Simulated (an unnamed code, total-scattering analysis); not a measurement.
# Worked example: from partials to totals in La4Ti9O24

A simulated model of La4Ti9O24 at 2000 K, fixed volume (mean pressure 4.6 GPa), from ab initio molecular dynamics with the unnamed code (PBE-D3(BJ), plane waves, PAW default files, Langevin thermostat, no spin, fixed volume), at a lowered cutoff of 330 eV. The average runs over 0.80 ps of 74 atoms, so shells between rare elements are rough. Mean temperature 1968 K, largest m.s.d. 1.42 Å², energy drift -25 meV an atom (last third less first, no steady trend), Langevin friction 10 ps⁻¹; the first quarter of the run is discarded. Preparation: a classical melt of Nd4Ti9O24 with the elements renamed and the cell rescaled, then 0.1 ps at 2800 K with a cheaper basis and a friction of 10 ps⁻¹ (mean temperature of the first stage 2900 K), too short to forget the start in full. So short a stretch relaxes bonds and nearest shells but still remembers its start. It is a liquid as far as so short a run tells. Atom fractions La 0.1081, Ti 0.2432, O 0.6486; masses La 138.905, Ti 47.867, O 15.999 u; density 4.6000 g/cm³; coherent lengths La 8.24, Ti -3.37, O 5.8037 fm. Faber–Ziman partials at a few Q:

| Q (Å⁻¹) | S O–O | S La–O | S Ti–O | S La–Ti | S La–La | S Ti–Ti |
| --- | --- | --- | --- | --- | --- | --- |
| 2.50 | 2.103 | 0.980 | -1.010 | 0.883 | -0.164 | 2.540 |
| 2.60 | 2.435 | 1.697 | -1.108 | 0.018 | -0.309 | 2.109 |
| 5.30 | 1.213 | 1.211 | 0.693 | 1.018 | 1.328 | 0.884 |

The pair function g(TiO), r in Å, every 0.06 Å up to its first minimum: 1.53 0.01, 1.59 0.26, 1.65 1.27, 1.71 3.08, 1.77 4.96, 1.83 5.65, 1.89 5.19, 1.95 4.41, 2.01 3.31, 2.07 2.39, 2.13 1.83, 2.19 1.29, 2.25 1.04, 2.31 0.76, 2.37 0.56, 2.43 0.46, 2.49 0.38, 2.55 0.29, 2.61 0.26, 2.67 0.32, 2.73 0.22.

**Tasks.** (a) The number density. (b) The neutron weights. (c) The neutron S(Q) at the listed Q. (d) The number of O around Ti.

(a) The mean mass is 0.1081×138.905 + 0.2432×47.867 + 0.6486×15.999 = 37.034 u, so ρ₀ = 4.6000/(37.034 × 1.66054) = 0.07480 Å⁻³.

(b) ⟨b⟩ = 0.1081×8.24 + 0.2432×(-3.37) + 0.6486×5.8037 = 3.835 fm. The weight of a pair is ci cj bi bj (2 − δij)/⟨b⟩²: O–O 0.963, La–O 0.456, Ti–O -0.419, La–Ti -0.099, La–La 0.054, Ti–Ti 0.046; they sum to 1.000.

(c) S = 1 + Σ w (Sij − 1). At 2.50 Å⁻¹: 1 + 1.062 − 0.009 + 0.843 + 0.012 − 0.063 + 0.070 = 2.915; O–O pushes up most; La–La pulls down most. At 2.60 Å⁻¹: 1 + 1.382 + 0.318 + 0.884 + 0.097 − 0.071 + 0.051 = 3.661; O–O pushes up most; La–La pulls down most. At 5.30 Å⁻¹: 1 + 0.205 + 0.096 + 0.129 − 0.002 + 0.018 − 0.005 = 1.441; O–O pushes up most.

(d) n = 4πρ₀ c(O) Σ r² g Δr. The sum Σ r² g over the listed points is 146.1 Å², so n = 4π × 0.07480 × 0.6486 × 146.1 × 0.06 = 5.35; counting pairs in the frames up to 2.78 Å gives 5.38; the coarse grid accounts for the difference. By balance, each O has n c(Ti)/c(O) = 2.00 Ti.

Wall times in the study that this comes from, which may hold more runs than are used here (unnamed code, PBE-D3(BJ), La4Ti9O24, 74 atoms, k-mesh 1×1×1), all on 4 threads of Arm Neoverse V1, shared host:

| run | cutoff | wall time |
| --- | --- | --- |
| dynamics stopped short of 108 steps | 320 eV | 16 min |
| dynamics of 706 steps | 330 eV | 1.9 h |
